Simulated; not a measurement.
# From PBE to G0W0: BiTeBr (2H monolayer (Janus))

How far does one-shot GW move the PBE gap of BiTeBr (2H monolayer (Janus))?

Method: PBE, then G0W0 on it, plane waves, PAW.

## 1. Set-up

The cell holds 3 atoms: 1 Bi, 1 Te and 1 Br. Cell: a = 3.702 Å, b = 3.702 Å, c = 34.400 Å, α = 90.0°, β = 90.0°, γ = 120.0°. Vacuum lies along c.

The start is a generated structure, not a measured one. In the band run's own cell and settings the largest force is 0.13 eV/Å. Spin-orbit coupling is left out unless a step names it. The default PAW set here is soft_2. Its files were made with PBE. The Coulomb interaction is cut off across the vacuum.

## 2. Relaxation

The structure is relaxed first.

This step: DFT, PBE, plane waves, PAW.

input.yaml reads:

```yaml
crystal:
  lattice:
    - [3.70177949, 0.0, 0.0]
    - [-1.850889745, 3.2058350775, 0.0]
    - [0.0, 0.0, 34.4]
  atoms:
    - { symbol: Bi, position: [0.3333333333, 0.6666666667, 0.5] }
    - { symbol: Te, position: [0.6666666667, 0.3333333333, 0.5525339518] }
    - { symbol: Br, position: [0.6666666667, 0.3333333333, 0.4474660482] }
  periodic: [true, true, false]
kpoints:
  mp_grid: { grid: [6, 6, 1] }
hamiltonian:
  xc: pbe
scf:
  occupations: { method: fermi_dirac, width: 0.02 }
relax:
  f_tol: 0.01
  max_steps: 100
  cell: {}
```

Command:

```console
$ dft run input.yaml --threads 8 --pin off --max-ram 13824MiB --backend cpu --events-out ev --progress --plain --runs-dir out
```

Numbers of over 12 decimals in the logs are rounded to 6 here.

Log:

```text
Engine: dft, aarch64-unknown-linux-gnu
Pseudopotentials: kind: paw
Pseudopotential: Bi, paw, valence charge 15, recommended cutoff 420 eV (normal), Bi.paw
Pseudopotential: Te, paw, valence charge 16, recommended cutoff 420 eV (normal), Te.paw
Pseudopotential: Br, paw, valence charge 7, recommended cutoff 420 eV (normal), Br.paw
Functional definition: PBE
  parameter kappa = 0.804
  parameter beta = 0.066725
  exchange = pbe_x(kappa = kappa, mu = beta*pi^2/3)
  correlation = pbe_c(beta = beta)
Crystal: 3 atoms, lattice volume = 408.235 Å³
Basis set: ecut = 420 eV, 7975 PW (Γ), exchange–correlation on 50×50×480 points (8 copies of the dense FFT grid, shifted against one another)
Bands: 23, of which v1, the nominal top of the filled ones, is band 19 counted from 1 (18 counted from 0)
Symmetry: 6 space group operations
Space group: P3m1 (ITA 156), of the structure as read, at distance tolerance 7.4e-5 Å
k-points: 7 of 36 (time reversal used)
Non-local potential: Bi, projectors of the file, l = 0: 2, l = 1: 2, l = 2: 2, l = 3: 2
Non-local potential: Te, projectors of the file, l = 0: 2, l = 1: 2, l = 2: 2, l = 3: 2
Non-local potential: Br, projectors of the file, l = 0: 2, l = 1: 2, l = 2: 2
PAW form: soft (Blöchl's): semilocal exchange-correlation on the pseudo side does not see the compensation charge
PAW one-centre angular grid: Bi, 590 points (default); XC on 64 Gauss nodes
PAW one-centre angular grid: Te, 590 points (default); XC on 64 Gauss nodes
PAW one-centre angular grid: Br, 110 points (default); XC on 64 Gauss nodes
Initial density: superposition of atomic densities (neutral atoms: chi_scale 0, normalization atom), corrected by the library's trained network
Initial wavefunctions: pseudopotential atomic-orbital guess
Functional: x = pbe(κ = 0.804, μ = 0.219515), c = pbe(β = 0.066725)
SCF iter   1: F=—  HF=-22159.092518 eV  |F-HF|=—  |Δ(HF+E_count)|=         —  Δρ=1.27e-3  dr2=1.59e-2  ethr=1.77e-3  ⟨swp⟩=20.1  Hψ=1563  notcnv=0
preconditioner: auto → Resta (q_TF=auto, 1.837 Å⁻¹)  ε∞=1.6  [insulator: Δε(μ)=0.547 eV  Ē_g=9.782 eV  σ=0.020 eV  W_gap=1.00  n_scr=20 (ndim 8)  ℏωp=7.8 eV  f_vac=0.777  D(μ)=0.00/eV (n_scr^D=0)  ε∞_Penn≈1.6  vacuum switching on, ρ_ref=6.9e-3 e/Å³]
SCF iter   2: F=—  HF=-22159.092567 eV  |F-HF|=—  |Δ(HF+E_count)|=   4.96e-5  Δρ=8.66e-4  dr2=1.43e-2  ethr=4.19e-5  ⟨swp⟩=5.1  Hψ=507  notcnv=0
SCF iter   3: F=—  HF=-22159.094585 eV  |F-HF|=—  |Δ(HF+E_count)|=   2.02e-3  Δρ=7.40e-4  dr2=3.76e-2  ethr=3.76e-5  ⟨swp⟩=5.0  Hψ=332  notcnv=0  recentre
SCF iter   4: F=—  HF=-22159.092132 eV  |F-HF|=—  |Δ(HF+E_count)|=   2.45e-3  Δρ=3.26e-4  dr2=1.29e-3  ethr=3.76e-5  ⟨swp⟩=4.4  Hψ=273  notcnv=0
SCF iter   5: F=—  HF=-22159.092416 eV  |F-HF|=—  |Δ(HF+E_count)|=   2.84e-4  Δρ=9.55e-5  dr2=4.65e-5  ethr=3.39e-6  ⟨swp⟩=4.1  Hψ=327  notcnv=0
SCF iter   6: F=—  HF=-22159.092475 eV  |F-HF|=—  |Δ(HF+E_count)|=   5.92e-5  Δρ=3.17e-5  dr2=9.84e-6  ethr=1.22e-7  ⟨swp⟩=3.9  Hψ=392  notcnv=0
SCF iter   7: F=—  HF=-22159.092476 eV  |F-HF|=—  |Δ(HF+E_count)|=   8.73e-7  Δρ=1.17e-5  dr2=8.02e-7  ethr=2.59e-8  ⟨swp⟩=2.7  Hψ=270  notcnv=0
SCF iter   8: F=-22159.092476 eV  HF=-22159.092476 eV  |F-HF|=5.77e-8  |Δ(HF+E_count)|=   4.01e-7  Δρ=2.22e-6  dr2=1.54e-8  ethr=2.63e-10  ⟨swp⟩=6.4  Hψ=1021  notcnv=0
SCF 1 converged in 8 iterations: F = -22159.092476 eV  dr2 = 1.54e-8
  greatest PAW one-centre occupation: 0.998 electrons in one spin orbital (limit 2), on the Te atom at site 1 (counted from 0), in its partial waves of l = 2
relax step   1: F+E_penalty+E_count = -22159.09247636 eV  Δ(F+E_penalty+E_count) = +0.000e0 eV  max|allowed force component| = 3.341e0 eV/Å  Δτ_max = 0.0000 Å  P = +16.121 N/m  Ω = 408.235 Å³  fix = [c, alpha, beta]  reactions: c +0.000 N/m  (8 SCF iters, dr2 threshold 1.00e-7 eV, accepted)
[... from here on, the SCF cycles and remarks between the steps are left out ...]
relax step   2: F+E_penalty+E_count = -22160.10880360 eV  Δ(F+E_penalty+E_count) = -1.016e0 eV  max|allowed force component| = 1.208e0 eV/Å  Δτ_max = 0.1905 Å  P = +7.901 N/m  Ω = 418.958 Å³  energy of the carried Pulay correction = -4.492e-4 eV  fix = [c, alpha, beta]  reactions: c +0.000 N/m  (8 SCF iters, dr2 threshold 3.00e-7 eV, accepted)
relax step   3: F+E_penalty+E_count = -22160.56028967 eV  Δ(F+E_penalty+E_count) = -4.515e-1 eV  max|allowed force component| = 5.434e-1 eV/Å  Δτ_max = 0.0141 Å  P = +4.404 N/m  Ω = 456.711 Å³  energy of the carried Pulay correction = -1.942e-3 eV  fix = [c, alpha, beta]  reactions: c +0.000 N/m  (8 SCF iters, dr2 threshold 3.00e-7 eV, accepted)
relax step   4: F+E_penalty+E_count = -22160.77768295 eV  Δ(F+E_penalty+E_count) = -2.174e-1 eV  max|allowed force component| = 2.341e-1 eV/Å  Δτ_max = 0.0739 Å  P = +1.717 N/m  Ω = 498.850 Å³  energy of the carried Pulay correction = -3.463e-3 eV  fix = [c, alpha, beta]  reactions: c +0.000 N/m  (8 SCF iters, dr2 threshold 3.00e-7 eV, accepted)
relax step   5: F+E_penalty+E_count = -22160.81410589 eV  Δ(F+E_penalty+E_count) = -3.642e-2 eV  max|allowed force component| = 1.242e-1 eV/Å  Δτ_max = 0.0234 Å  P = +0.315 N/m  Ω = 522.549 Å³  energy of the carried Pulay correction = -4.259e-3 eV  fix = [c, alpha, beta]  reactions: c +0.000 N/m  (8 SCF iters, dr2 threshold 3.00e-7 eV, accepted)
relax step   6: F+E_penalty+E_count = -22160.81549963 eV  Δ(F+E_penalty+E_count) = -1.394e-3 eV  max|allowed force component| = 3.684e-2 eV/Å  Δτ_max = 0.0122 Å  P = -0.043 N/m  Ω = 526.029 Å³  energy of the carried Pulay correction = -4.373e-3 eV  fix = [c, alpha, beta]  reactions: c -0.000 N/m  (7 SCF iters, dr2 threshold 3.00e-7 eV, accepted)
relax step   7: F+E_penalty+E_count = -22160.81568142 eV  Δ(F+E_penalty+E_count) = -1.818e-4 eV  max|allowed force component| = 5.026e-3 eV/Å  Δτ_max = 0.0066 Å  P = +0.002 N/m  Ω = 526.116 Å³  energy of the carried Pulay correction = -4.375e-3 eV  fix = [c, alpha, beta]  reactions: c +0.000 N/m  (5 SCF iters, dr2 threshold 8.48e-8 eV, accepted)
relax step   8: F+E_penalty+E_count = -22160.82957181 eV  Δ(F+E_penalty+E_count) = -1.389e-2 eV  max|allowed force component| = 5.438e-3 eV/Å  Δτ_max = 0.0000 Å  P = +0.264 N/m  Ω = 526.116 Å³  fix = [c, alpha, beta]  reactions: c +0.000 N/m  stress off target by 2.64e-1 N/m on what of the cell is left free  SCF on the basis re-selected at this cell (its energy is not comparable with the rows above)  (10 SCF iters)
relax step   9: F+E_penalty+E_count = -22160.83087271 eV  Δ(F+E_penalty+E_count) = -1.301e-3 eV  max|allowed force component| = 6.620e-3 eV/Å  Δτ_max = 0.0064 Å  P = +0.081 N/m  Ω = 530.648 Å³  energy of the carried Pulay correction = -1.244e-4 eV  fix = [c, alpha, beta]  reactions: c +0.000 N/m  (6 SCF iters, dr2 threshold 9.40e-8 eV, accepted)
relax step  10: F+E_penalty+E_count = -22160.83097836 eV  Δ(F+E_penalty+E_count) = -1.057e-4 eV  max|allowed force component| = 6.177e-3 eV/Å  Δτ_max = 0.0034 Å  P = +0.008 N/m  Ω = 532.642 Å³  energy of the carried Pulay correction = -1.792e-4 eV  fix = [c, alpha, beta]  reactions: c +0.000 N/m  (6 SCF iters, dr2 threshold 8.87e-9 eV, accepted)
relax step  11: F+E_penalty+E_count = -22160.83116490 eV  Δ(F+E_penalty+E_count) = -1.865e-4 eV  max|allowed force component| = 6.140e-3 eV/Å  Δτ_max = 0.0000 Å  P = +0.007 N/m  Ω = 532.642 Å³  fix = [c, alpha, beta]  reactions: c +0.000 N/m  stress off target by 7.33e-3 N/m on what of the cell is left free  SCF on the basis re-selected at this cell (its energy is not comparable with the rows above)  (8 SCF iters)
basis re-selected at this cell: Δ(F+E_penalty+E_count) = -1.865e-4 eV, ΔP = -0.001 N/m vs the last step (what re-selecting the basis moved, of the pressure what is left beyond the Pulay correction that the steps carried, after the strain that the cell walked since its last selection, with what the two solves' SCF thresholds leave and, on support functions, any second-order correction that the steps lacked; it is no m [...]
SCF converged after 8 iterations
Free energy (F): -22160.831165 eV
Harris-Foulkes:  -22160.831165 eV  (|F-HF|=7.51e-9)
Internal energy: -22160.831165 eV  (E = F + TS)
E sigma→0 (E₀):  -22160.831165 eV
Fermi energy:    -5.318673 eV
--- Per-component energies (eV) ---
  E_band       = -905.974413
  E_kinetic    = 613.022194
  E_local      = -61189.869546  (includes V_loc(G=0)·N_el)
  E_nonlocal   = 321.407796
  E_hartree    = 30188.683011
  E_xc         = -539.231676
  E_vxc        = -350.509359  (∫ρ·V_xc dr)
  E_paw        = -17571.658416  (= ΣΔE_a)
  E_vpaw       = -677.390887  (= ΣTr[D̂ρ^β])
  E_aug_tail   = -0.000631  (compensation charges beyond the density's cutoff)
  E_ewald      = 26016.816103
  E_smearing   = -0.000000  (= −TS)
  E_closure    = -0.000000  (closes the sum)
  Σ components = -22160.831165   (vs F -22160.831165, Δ=0.00e0)
--- Forces (eV/Å), atoms counted from 1 ---
  atom   1  Bi     0.00000000     0.00000000    -0.00613979
  atom   2  Te    -0.00000000    -0.00000000     0.00436928
  atom   3  Br    -0.00000000    -0.00000000     0.00177038
  max |Σ_I F_I| component: 1.39e-7 eV/Å
--- 2D stress c σ (N/m, compression-positive) ---
        0.007334       0.000000      -0.000000
        0.000000       0.007334      -0.000000
       -0.000000      -0.000000       0.000000
  P = ½ c Tr σ = 0.0073 N/m
--- Relaxed structure (9 steps of the walk, 9 accepted, 2 SCFs on fresh bases) ---
  F+E_penalty+E_count = -22160.83116490 eV   max|allowed force component| = 6.140e-3 eV/Å   (the final SCF, on the basis selected at the relaxed cell)
  cell:  # Å, volume = 532.6419 Å³
    - [4.228371, 0, 0]
    - [-2.114186, 3.661877, 0]
    - [0, 0, 34.4]
  atoms:
    - { symbol: Bi, position: [0.333333, 0.666667, 0.501509] }
    - { symbol: Te, position: [0.666667, 0.333333, 0.555216] }
    - { symbol: Br, position: [0.666667, 0.333333, 0.443274] }
```

It took 10 s on 8 threads of Arm Neoverse V2, shared host; peak memory 0.95 GiB; 68 s of CPU time.

Relaxation path:

```csv
step,energy less that of the first step (eV),largest force component (eV/Å),volume (Å³)
1,0.0000,3.3411,408.23
2,-1.0163,1.2082,418.96
3,-1.4678,0.5434,456.71
4,-1.6852,0.2341,498.85
5,-1.7216,0.1242,522.55
6,-1.7230,0.0368,526.03
7,-1.7232,0.0050,526.12
8*,-1.7371,0.0054,526.12
9,-1.7384,0.0066,530.65
10,-1.7385,0.0062,532.64
11*,-1.7387,0.0061,532.64
```

Relaxation steps marked * repeat the geometry before them on a plane-wave basis chosen anew for their cell, so energy and pressure can jump there.

The run keeps the 6 symmetry operations that it works with, so distortions that break them were not tested.

```csv
cell as run,before,after,change
a (Å),3.702,4.228,+14.2 %
b (Å),3.702,4.228,+14.2 %
```

The atoms that moved most (Å, along periodic axes as changes of fractional coordinates times the final cell, across vacuum about the mean position):

```csv
atom,dx,dy,dz,length
Br3,0.000,0.000,-0.144,0.144
Te2,0.000,0.000,0.092,0.092
Bi1,0.000,0.000,0.052,0.052
```

The relaxed structure:

```
Bi Te Br
1.0
     4.22837    0.00000    0.00000
    -2.11419    3.66188    0.00000
     0.00000    0.00000   34.40000
Bi Te Br
1 1 1
Direct
  0.33333 0.66667 0.50151
  0.66667 0.33333 0.55522
  0.66667 0.33333 0.44327
```

## 3. Bands along the symmetry lines

Levels along a band path and on the mesh show where this functional puts the band edges.

The cell differs from the one that the last finished run ended in (c 34.400 → 30.900 Å).

input.yaml reads:

```yaml
crystal:
  lattice:
    - [4.2283714997, 0.0, 0.0]
    - [-2.1141857498, 3.6618771354, 0.0]
    - [0.0, 0.0, 30.9]
  atoms:
    - { symbol: Bi, position: [0.3333333333, 0.6666666667, 0.5025204869] }
    - { symbol: Te, position: [0.6666666667, 0.3333333333, 0.5623106309] }
    - { symbol: Br, position: [0.6666666667, 0.3333333333, 0.4376893691] }
  periodic: [true, true, false]
kpoints:
  mp_grid: { grid: [6, 6, 1] }
  band_path:
    path:
      - [0, 0, 0]
      - [0.5, 0, 0]
      - [0.3333333333333, 0.3333333333333, 0]
      - [0, 0, 0]
    npoints: 10
hamiltonian:
  xc: pbe
scf:
  occupations: { method: fermi_dirac, width: 0.02 }
  n_extra_bands: 5
output:
  eigenvalues: true
  forces: true
  stress: true
  write_density: true
  write_potential: true
  elf: true
  volumetric_format: npy
```

Log:

```text
[...]
Crystal: 3 atoms, lattice volume = 478.449 Å³
Basis set: ecut = 420 eV, 9301 PW (Γ), exchange–correlation on 60×60×432 points (8 copies of the dense FFT grid, shifted against one another)
Bands: 24, of which v1, the nominal top of the filled ones, is band 19 counted from 1 (18 counted from 0)
Symmetry: 6 space group operations
[...]
k-points: 7 of 36 (time reversal used)
[...]
SCF iter   1: F=—  HF=-22160.835605 eV  |F-HF|=—  |Δ(HF+E_count)|=         —  Δρ=1.27e-3  dr2=1.03e-1  ethr=1.77e-3  ⟨swp⟩=17.1  Hψ=1415  notcnv=0
[...]
SCF iter   8: F=-22160.831161 eV  HF=-22160.831161 eV  |F-HF|=5.57e-9  |Δ(HF+E_count)|=   7.25e-9  Δρ=2.81e-6  dr2=8.14e-8  ethr=2.63e-10  ⟨swp⟩=25.4  Hψ=2074  notcnv=0
SCF 1 converged in 8 iterations: F = -22160.831161 eV  dr2 = 8.14e-8
[...]
NSCF: frozen V_eff on 31 k-points
WARN: The output density's exchange-correlation potential varies sharply where the density is thin. Do not read a vacuum level from v_tot or v_xc, or from such a field of the output density. On a cell that repeats whose density bears no net charge and no dipole along the vacuum's axis use v_es (v_loc + v_h of the components); under efield.dipole_correction with no amplitude use v_es + v_field, which holds any externa [...]
SCF converged after 8 iterations
Free energy (F): -22160.831161 eV
[...]
Internal energy: -22160.831161 eV  (E = F + TS)
E sigma→0 (E₀):  -22160.831161 eV
Fermi energy:    -5.318523 eV
[...]
--- Forces (eV/Å), atoms counted from 1 ---
  atom   1  Bi     0.00000000     0.00000000    -0.00613208
  atom   2  Te    -0.00000000    -0.00000000     0.00436199
  atom   3  Br    -0.00000000    -0.00000000     0.00173313
  max |Σ_I F_I| component: 3.70e-5 eV/Å
--- 2D stress c σ (N/m, compression-positive) ---
        0.007510      -0.000000       0.000000
       -0.000000       0.007510       0.000000
        0.000000       0.000000       0.000000
  P = ½ c Tr σ = 0.0075 N/m
--- Band table (eV; the first three rows and the last of 7) ---
  k-point 0: bands = [... 15 lower, -7.3929, -6.9202, -6.2479, -6.2479, -4.0036, -3.7694, -3.7694, -1.1000, ... 1 higher]
  k-point 1: bands = [... 15 lower, -7.6350, -7.0849, -6.5112, -6.4435, -4.1673, -3.4178, -3.1017, -0.8055, ... 1 higher]
  k-point 2: bands = [... 15 lower, -8.0804, -7.2167, -6.8371, -6.8095, -4.2413, -3.0929, -3.0381, -0.3314, ... 1 higher]
  k-point 6: bands = [... 15 lower, -9.0841, -7.9281, -6.8786, -6.7133, -4.3891, -2.4791, -2.4637, 1.0645, ... 1 higher]
```

Elapsed: 3.3 s, on 8 threads; peak memory 0.99 GiB.

In the SCF lines HF is the Harris–Foulkes energy and dr2 the Hartree energy of the density residual, in eV; the loop may stop once dr2 is under the threshold and the program's other checks hold. Hψ counts applications of the Hamiltonian.

This step gave:

```
filled bands                    : 19
gap                             : 1.859 eV
valence top at                  : Γ
conduction bottom at            : K
least direct gap                : 2.244 eV
cell height                     : 30.90 Å
thickness between outer atoms   : 3.851 Å
ionisation potential (top face) : 5.646 eV
electron affinity (top face)    : 3.787 eV
```

Over mesh and path the gap is 1.859 eV, from k = Γ to k = (0.333, 0.333, 0.000). The least direct gap found is 2.244 eV, at k = Γ. The program's warnings for this run: xc potential rough in thin density.

Electronic bands along the path, in eV, zero at the top of the highest nominally filled band:

```csv
point,band 16,band 17,band 18,band 19,band 20,band 21,band 22,band 23
Γ,-1.15,-0.67,0.00,0.00,2.24,2.48,2.48,5.15
halfway,-1.62,-0.93,-0.45,-0.38,2.01,3.04,3.37,5.66
M,-2.03,-1.18,-0.71,-0.52,2.04,2.82,3.20,6.26
halfway,-2.62,-1.28,-0.75,-0.48,2.15,3.16,3.47,6.53
K,-2.84,-1.68,-0.63,-0.47,1.86,3.77,3.78,7.31
halfway,-2.16,-0.93,-0.74,-0.18,2.49,2.62,3.55,5.91
Γ,-1.15,-0.67,0.00,0.00,2.24,2.48,2.48,5.15
```

Electrostatic potential energy in the ca plane at fractional y = 0.333, with atoms of Te and Br within 0.2 Å of it. With pseudopotentials it is smooth inside the atoms' cores, unlike the true potential.

Ten even steps from '0' (-30 eV) to '9' (1 eV), each cell a mean:
```
99999999999988778888887655688999999999999999
99999999999862026888885233258999999999999999
99999999999710001789873599727899999999999999
99999999999700000789872799926899999999999999
99999999999820002789873499527899999999999999
99999999999973137888886222258999999999999999
99999999999998888888787766789999999999999999
99999999999999998876678888899999999999999999
99999999999999998866667889999999999999999999
99999999999999998876667889999999999999999999
99999999999999998877778888899999999999999999
```
Columns run along c (16.0 Å, from fractional 0.27 to 0.79 of the cell; values clipped at the 3rd and 97th percentile), rows up along a (4.2 Å). Atoms in or near the plane, at fractional coordinates: Te at (0.56, 0.67), Br at (0.44, 0.67).

ELF in the ca plane at fractional y = 0.333, with atoms of Te and Br within 0.2 Å of it. It is the smooth field of the valence electrons, not physical close to the nuclei.

Ten even steps from '0' (0.00) to '9' (0.87), each cell a mean:
```
00000000024689986311246766787631000000000000
00000000146899999621256544678863100000000000
00000000257995159831255300368974200000000000
00000001258992018831255200168975210000000000
00000000247996369831255311368874200000000000
00000000136899999621256555678863100000000000
00000000024688886312246777787531000000000000
00000000001234432123334455543100000000000000
00000000000000001244432211100000000000000000
00000000000000001234432221100000000000000000
00000000001345542123334566553210000000000000
```
Columns run along c (16.0 Å, from fractional 0.27 to 0.79 of the cell), rows up along a (4.2 Å). Atoms in or near the plane, at fractional coordinates: Te at (0.56, 0.67), Br at (0.44, 0.67).

(Continued in part 2 of 2.)

[Paths, hosts, dates, memory and timing lines, banners, echoed tables and standing remarks are left out of the program output.]

[Logs are printed without paths, hosts, clocks, repeated set-up lines and the standing remarks that a program may print on its own settings, such as how far it seeks lower states.]

[Runs of the session that timed out or met a known fault of the program may be left out.]

[Cells called generated may have been cut or substituted from an entry of the Crystallography Open Database or the Materials Project.]

[Hosts, paths, dates, database ids (printed as entryN), source tags and the programs' standing remarks are cut or masked in the printed files.]
